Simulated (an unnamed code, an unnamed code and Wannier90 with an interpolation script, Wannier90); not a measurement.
# SrLaGaO4 (I4mm): quasiparticle bands by Wannier interpolation, part 2 of 3

Wanted: quasiparticle gap and band widths of SrLaGaO4 (I4mm) over the whole zone.

unnamed code; LDA, Wannier functions and G0W0, plane waves, PAW. Known limits of the many-body steps: not at the basis limit; f levels unsure; no spin-orbit coupling.

So far. Step 2 (LDA bands): The gap is indirect, with the least direct gap 0.24 eV higher. The pressure of -10 GPa says that this functional would shrink the cell; it is kept.

## 4. Wannier functions by Wannier90 (La:5d La:4f O:2p) on 6×6×6

Localised functions give a small Hamiltonian that interpolates between mesh points at no cost.

This step: maximally localised Wannier functions from the overlaps of LDA states (plane waves, PAW).

The input, w.win:

```
num_iter = 1200
conv_tol = 1.0e-8
conv_window = 5
dis_num_iter = 4000
dis_conv_tol = 1.0e-8
dis_mix_ratio = 0.7
write_hr = true
use_ws_distance = false
num_print_cycles = 50
! dft wannier90 interface
! projections by site (counted from 0) and shell: 1 5D, 1 4F, 3 2P, 4 2P, 5 2P, 6 2P
! states of the run's bands (counted from 1): 1-48
num_bands = 48
num_wann  = 24
dis_win_min = 1.83
dis_win_max = 18.54
dis_froz_min = 1.83
dis_froz_max = 12.89
guiding_centres = true
ws_search_size = 2 2 3

begin unit_cell_cart
Ang
                -1.949933                 1.949933                 6.295103
                 1.949933                -1.949933                 6.295103
                 1.949933                 1.949933                -6.295103
end unit_cell_cart

begin atoms_frac
Sr                  0.641764                 0.641764                      0.0
La                   0.35792                  0.35792                      0.0
Ga                   0.00459                  0.00459                      0.0
O                   0.994913                 0.494913                      0.5
O                   0.494913                 0.994913                      0.5
O                   0.835076                 0.835076                      0.0
O                   0.170824                 0.170824                      0.0
end atoms_frac

mp_grid = 6 6 6

[... the mesh's points ...]
```

Started as:

```
$ OMP_NUM_THREADS=1 mpirun -n 4 wannier90.x w > wannier90.x.log
```

Log:

```text
TEM
                                    ------

                              Lattice Vectors (Ang)
                    a_1    -1.949933   1.949933   6.295103
                    a_2     1.949933  -1.949933   6.295103
                    a_3     1.949933   1.949933  -6.295103

                   Unit Cell Volume:      95.74194  (Ang^3)

                        Reciprocal-Space Vectors (Ang^-1)
                    b_1     0.000000   1.611129   0.499053
                    b_2     1.611129   0.000000   0.499053
                    b_3     1.611129   1.611129   0.000000

 *----------------------------------------------------------------------------*
 |   Site       Fractional Coordinate          Cartesian Coordinate (Ang)     |
 +----------------------------------------------------------------------------+
 | sr   1   0.64176   0.64176   0.00000   |   -0.00000   0.00000   8.07994    |
 | la   1   0.35792   0.35792   0.00000   |    0.00000  -0.00000   4.50629    |
 | ga   1   0.00459   0.00459   0.00000   |   -0.00000   0.00000   0.05779    |
 | o    1   0.99491   0.49491   0.50000   |   -0.00000   1.94993   6.23106    |
 | o    2   0.49491   0.99491   0.50000   |    1.94993  -0.00000   6.23106    |
 | o    3   0.83508   0.83508   0.00000   |    0.00000  -0.00000  10.51378    |
 | o    4   0.17082   0.17082   0.00000   |   -0.00000   0.00000   2.15071    |
 *----------------------------------------------------------------------------*
                                ------------
                                K-POINT GRID
                                ------------

             Grid size =  6 x  6 x  6      Total points =  216

 *---------------------------------- MAIN ------------------------------------*
 |  Number of Wannier Functions               :                24             |
 |  Number of Objective Wannier Functions     :                24             |
 |  Number of input Bloch states              :                48             |
 |  Output verbosity (1=low, 5=high)          :                 1             |
 |  Timing Level (1=low, 5=high)              :                 1             |
 |  Optimisation (0=memory, 3=speed)          :                 3             |
 |  Length Unit                               :               Ang             |
 |  Post-processing setup (write *.nnkp)      :                 F             |
 |  Using Gamma-only branch of algorithms     :                 F             |
 *----------------------------------------------------------------------------*
 *------------------------------- WANNIERISE ---------------------------------*
 |  Total number of iterations                :              1200             |
 |  Number of CG steps before reset           :                 5             |
 |  Trial step length for line search         :             2.000             |
 |  Convergence tolerence                     :         0.100E-07             |
 |  Convergence window                        :                 5             |
 |  Iterations between writing output         :                50             |
 |  Iterations between backing up to disk     :               100             |
 |  Write r^2_nm to file                      :                 F             |
 |  Write xyz WF centres to file              :                 F             |
 |  Write on-site energies <0n|H|0n> to file  :                 F             |
 |  Use guiding centre to control phases      :                 T             |
 |  Use phases for initial projections        :                 F             |
 |  Iterations before starting guiding centres:                 0             |
 |  Iterations between using guiding centres  :                 1             |
 *----------------------------------------------------------------------------*
 *------------------------------- DISENTANGLE --------------------------------*
 |  Using band disentanglement                :                 T             |
 |  Total number of iterations                :              4000             |
 |  Mixing ratio                              :             0.700             |
 |  Convergence tolerence                     :         1.000E-08             |
 |  Convergence window                        :                 3             |
 *----------------------------------------------------------------------------*
 *-------------------------------- PLOTTING ----------------------------------*
 |  Plotting Hamiltonian in WF basis          :                 T             |
 *----------------------------------------------------------------------------*

 *---------------------------------- K-MESH ----------------------------------*
 +----------------------------------------------------------------------------+
 |                    Distance to Nearest-Neighbour Shells                    |
 |                    ------------------------------------                    |
 |          Shell             Distance (Ang^-1)          Multiplicity         |
 |          -----             -----------------          ------------         |
 |             1                   0.166351                      2            |
 |             2                   0.281108                      8            |
 |             3                   0.332702                      2            |
[...]
+---------------------------------------------------------------------+<-- DIS
 |  Iter     Omega_I(i-1)      Omega_I(i)      Delta (frac.)           |<-- DIS
 +---------------------------------------------------------------------+<-- DIS
       1      35.96761142      34.54007346       4.133E-02              <-- DIS
       2      34.82529106      34.04114886       2.304E-02              <-- DIS
       3      34.20884065      33.74509410       1.374E-02              <-- DIS
      50      32.87522760      32.87500335       6.821E-06              <-- DIS
     100      32.87341099      32.87341019       2.426E-08              <-- DIS

             <<<      Delta < 1.000E-08  over  3 iterations     >>>
             <<< Disentanglement convergence criteria satisfied >>>

        Final Omega_I    32.87340332 (Ang^2)

 +----------------------------------------------------------------------------+

 Writing checkpoint file w.chk... done

 *------------------------------- WANNIERISE ---------------------------------*
 +--------------------------------------------------------------------+<-- CONV
 | Iter  Delta Spread     RMS Gradient      Spread (Ang^2)            |<-- CONV
 +--------------------------------------------------------------------+<-- CONV

 ------------------------------------------------------------------------------
 Initial State
  WF centre and spread    1  ( -0.000000,  0.000000,  5.281472 )     4.25529309
  WF centre and spread    2  ( -0.000000,  0.000000,  4.196374 )     3.74459757
  WF centre and spread    3  ( -0.000000,  0.000000,  4.196374 )     3.74459757
  WF centre and spread    4  ( -0.000000,  0.000000,  4.422425 )     3.17588372
  WF centre and spread    5  ( -0.000000, -0.000000,  4.551776 )     2.73412610
  WF centre and spread    6  (  0.000000, -0.000000,  4.490928 )     0.66801406
  WF centre and spread    7  (  0.000000, -0.000000,  4.509324 )     0.54821186
  WF centre and spread    8  ( -0.000000, -0.000000,  4.509324 )     0.54821186
  WF centre and spread    9  ( -0.000000,  0.000000,  4.496011 )     0.63225817
  WF centre and spread   10  (  0.000000,  0.000000,  4.502054 )     0.59996233
[...]
WF centre and s
[... cut ...]
[...]
Sum of centres and spreads (  5.849799,  5.849799,129.681214 )    35.35962735

    700    -0.689E-07     0.0002770196       35.3596273499      36.27  <-- CONV
        O_D=      0.0286476 O_OD=      2.4575764 O_TOT=     35.3596273 <-- SPRD
 Delta: O_D=  0.1984909E-06 O_OD= -0.2673803E-06 O_TOT= -0.6888941E-07 <-- DLTA
 ------------------------------------------------------------------------------
 Cycle:    750
[...]
Sum of centres and spreads (  5.849799,  5.849799,129.681215 )    35.35962434

    750    -0.353E-07     0.0001322377       35.3596243385      38.58  <-- CONV
        O_D=      0.0286469 O_OD=      2.4575741 O_TOT=     35.3596243 <-- SPRD
 Delta: O_D= -0.1967188E-06 O_OD=  0.1614683E-06 O_TOT= -0.3525050E-07 <-- DLTA
 ------------------------------------------------------------------------------
 Cycle:    800
[...]
Sum of centres and spreads (  5.849799,  5.849799,129.681216 )    35.35962165

    800    -0.152E-07     0.0001324861       35.3596216527      40.90  <-- CONV
        O_D=      0.0286468 O_OD=      2.4575715 O_TOT=     35.3596217 <-- SPRD
 Delta: O_D= -0.6921140E-07 O_OD=  0.5403308E-07 O_TOT= -0.1517832E-07 <-- DLTA
 ------------------------------------------------------------------------------
 Cycle:    850
[...]
Sum of centres and spreads (  5.849799,  5.849799,129.681215 )    35.35961990

    850    -0.451E-07     0.0001980260       35.3596199020      43.23  <-- CONV
        O_D=      0.0286461 O_OD=      2.4575704 O_TOT=     35.3596199 <-- SPRD
 Delta: O_D= -0.3245121E-06 O_OD=  0.2794084E-06 O_TOT= -0.4510377E-07 <-- DLTA
 ------------------------------------------------------------------------------
 Cycle:    900
[...]
Sum of centres and spreads (  5.849799,  5.849799,129.681216 )    35.35961867

    900    -0.351E-07     0.0002081965       35.3596186687      45.56  <-- CONV
        O_D=      0.0286467 O_OD=      2.4575687 O_TOT=     35.3596187 <-- SPRD
 Delta: O_D= -0.5267838E-07 O_OD=  0.1761832E-07 O_TOT= -0.3506006E-07 <-- DLTA
 ------------------------------------------------------------------------------

             <<<     Delta < 1.000E-08  over  5 iterations     >>>
             <<< Wannierisation convergence criteria satisfied >>>

 Final State
[...]
WF centre and spread   20  (  0.000000, -0.000000, 10.523143 )     1.02469275
  WF centre and spread   21  ( -0.000000,  0.000000, 10.523143 )     1.02469275
  WF centre and spread   22  ( -0.000000, -0.000000,  2.066004 )     1.47911459
  WF centre and spread   23  (  0.000000, -0.000000,  2.105604 )     1.08512503
  WF centre and spread   24  ( -0.000000,  0.000000,  2.105604 )     1.08512503
  Sum of centres and spreads (  5.849799,  5.849799,129.681216 )    35.35961833

         Spreads (Ang^2)       Omega I      =    32.873403324
        ================       Omega D      =     0.028646499
                               Omega OD     =     2.457568503
    Final Spread (Ang^2)       Omega Total  =    35.359618325
 ------------------------------------------------------------------------------

 Writing checkpoint file w.chk... done

 *---------------------------------------------------------------------------*
 |                               PLOTTING                                    |
 *---------------------------------------------------------------------------*

 All done: wannier90 exiting
```

This step gave:

```yaml
gauge_invariant_spread: 32.87 Å²
diagonal_spread: 0.02865 Å²
off_diagonal_spread: 2.458 Å²
total_spread: 35.36 Å²
disentanglement_steps: 106
r_m_s_interpolation_error: 8.42e-4 eV
r_m_s_error_near_the_gap: 9.53e-4 eV
```

Near the gap the model misses directly solved bands by 1.0 meV r.m.s. and by 17 meV at most in the window tested. This tests the starting bands, not the corrections carried with them.

Wannier functions, by row:

```csv
function,x (Å),y (Å),z (Å),spread (Å²),nearest atom,distance (Å)
1,0,0,5.42,3.764,La2,0.913
2,0,0,4.027,2.943,La2,0.48
3,0,0,4.027,2.943,La2,0.48
4,0,0,4.222,2.267,La2,0.284
5,0,0,4.783,1.763,La2,0.277
6,0,0,4.383,1.089,La2,0.124
7,0,0,4.672,1.25,La2,0.165
8,0,0,4.672,1.25,La2,0.165
9,0,0,4.696,1.456,La2,0.19
10,0,0,4.27,1.496,La2,0.237
11,0,0,4.507,0.55,La2,0.001
12,0,0,4.507,0.55,La2,0.001
13,0,1.95,6.295,1.152,O4,0.064
14,0,1.95,6.259,1.261,O4,0.028
15,0,1.95,6.249,1.139,O4,0.018
16,1.95,0,6.295,1.152,O5,0.064
17,1.95,0,6.249,1.139,O5,0.018
18,1.95,0,6.259,1.261,O5,0.028
19,0,0,10.57,1.238,O6,0.053
20,0,0,10.52,1.025,O6,0.009
21,0,0,10.52,1.025,O6,0.009
22,0,0,2.066,1.479,O7,0.085
23,0,0,2.106,1.085,O7,0.045
24,0,0,2.106,1.085,O7,0.045
```

Frozen up to 3.73 eV; above it the model need not follow the bands. The electronic bands at the labelled points (eV, zero at the valence-band top):

```csv
point,band 26,band 27,band 28,band 29,band 30,band 31,band 32,band 33
Γ,-0.71,-0.25,-0.25,-0.18,3.70,4.67,4.69,4.91
halfway,-0.83,-0.81,-0.17,-0.08,4.29,4.62,4.69,4.74
X,-0.28,-0.15,-0.13,-0.12,4.50,4.54,4.66,4.76
halfway,-0.34,-0.18,-0.15,-0.13,4.52,4.54,4.70,4.76
P,-0.32,-0.32,-0.15,-0.13,4.54,4.54,4.75,4.75
halfway,-0.70,-0.51,-0.36,-0.31,4.51,4.60,4.68,4.70
N,-0.93,-0.61,-0.33,-0.25,4.47,4.66,4.69,4.76
halfway,-0.95,-0.74,-0.62,-0.03,4.07,4.67,4.69,4.80
Γ,-0.71,-0.25,-0.25,-0.18,3.70,4.67,4.69,4.91
halfway,-0.60,-0.56,-0.26,-0.26,3.45,4.65,4.69,4.90
M,-0.56,-0.56,-0.24,-0.24,3.23,4.62,4.69,4.89
halfway,-0.89,-0.50,-0.39,-0.21,3.87,4.65,4.69,4.78
S,-0.86,-0.70,-0.39,-0.10,4.45,4.66,4.70,4.75
jump to S0,-0.86,-0.70,-0.39,-0.10,4.45,4.66,4.70,4.75
halfway,-1.02,-0.78,-0.68,0.00,4.14,4.67,4.68,4.80
Γ,-0.71,-0.25,-0.25,-0.18,3.70,4.67,4.69,4.91
jump to X,-0.28,-0.15,-0.13,-0.12,4.50,4.54,4.66,4.76
halfway,-0.28,-0.18,-0.14,-0.11,4.50,4.55,4.66,4.76
R,-0.28,-0.27,-0.15,-0.10,4.50,4.55,4.67,4.75
jump to G,-0.28,-0.27,-0.15,-0.10,4.50,4.55,4.67,4.75
halfway,-0.66,-0.35,-0.32,-0.17,4.23,4.66,4.70,4.73
M,-0.56,-0.56,-0.24,-0.24,3.23,4.62,4.69,4.89
```

The same for Kohn-Sham, solved directly:

```csv
point,band 26,band 27,band 28,band 29,band 30,band 31,band 32,band 33
Γ,-0.71,-0.25,-0.25,-0.18,3.70,3.77,4.58,4.69
X,-0.28,-0.15,-0.13,-0.12,4.50,4.54,4.66,4.75
P,-0.33,-0.33,-0.15,-0.13,4.53,4.53,4.72,4.72
N,-0.93,-0.61,-0.33,-0.25,4.45,4.60,4.69,4.75
Γ,-0.71,-0.25,-0.25,-0.18,3.70,3.77,4.58,4.69
M,-0.56,-0.56,-0.24,-0.24,3.23,4.07,4.44,4.68
S,-0.86,-0.70,-0.39,-0.10,4.43,4.59,4.69,4.75
S0,-0.86,-0.70,-0.39,-0.10,4.43,4.59,4.69,4.75
Γ,-0.71,-0.25,-0.25,-0.18,3.70,3.77,4.58,4.69
X,-0.28,-0.15,-0.13,-0.12,4.50,4.54,4.66,4.75
R,-0.28,-0.27,-0.15,-0.10,4.50,4.55,4.67,4.73
G,-0.28,-0.27,-0.15,-0.10,4.50,4.55,4.67,4.73
M,-0.56,-0.56,-0.24,-0.24,3.23,4.07,4.44,4.68
```

[end of part 2 of 3]

[Paths, hosts, dates, memory and timing lines, banners, echoed tables and standing remarks are left out of the program output.]

[Logs are printed without paths, hosts, clocks, repeated set-up lines and the standing remarks that a program may print on its own settings, such as how far it seeks lower states.]

[Runs of the session that timed out or met a known fault of the program may be left out.]

[Hosts, paths, dates, database ids (printed as entryN), source tags and the programs' standing remarks are cut or masked in the printed files.]
